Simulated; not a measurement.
### Antimonene monolayer in a perpendicular field

The cell holds 2 atoms: 2 Sb. Its edges and angles: a = 4.067 Å, b = 4.067 Å, c = 19.651 Å, α = 90.0°, β = 90.0°, γ = 120.0°. Vacuum lies along c.

```yaml
method: plane-wave DFT, PBE-D3(BJ), built-in PAW (and 3 further levels or steps)
program: unnamed code
settings_of_one_run: cutoff 420 eV, 12×12×1 k-mesh, smearing width 0.02585 eV, 1 layers, stack antimonene monolayer
cost: 11 runs, 9.3 min in all on 2 threads of Arm Neoverse N1, shared host (the runs of this entry)
notes: The program’s warnings: xc potential rough in thin density. Semilocal functionals give gaps that are too small, and excitons are not included. The field series itself is without spin-orbit coupling.
gap_without_field: 1.16 eV
ionisation_energy_upper_face: 4.69 eV
electron_affinity_upper_face: 3.53 eV
equivalent_conductor_thickness_atoms_held: 4.55 Å
```

The induced dipole equals that of a perfect conductor 4.55 Å thick, while the outer atoms lie 1.65 Å apart; an out-of-plane ε follows only once a thickness t is chosen, by 1 − 1/ε = 4.55 Å / t. The gap stays within 0.01 eV of 1.16 eV over the fields run, up to 0.25 V/Å in size.

[Logs are printed without paths, hosts, clocks, repeated set-up lines and the standing remarks that a program may print on its own settings, such as how far it seeks lower states.]

[Hosts, paths, dates, database ids (printed as entryN), source tags and the programs' standing remarks are cut or masked in the printed files.]

[Maps of the electrostatic potential energy from the program leave out the sawtooth potential of an applied field or a dipole correction, so their vacuum need not be flat; planar profiles and work functions include it.]
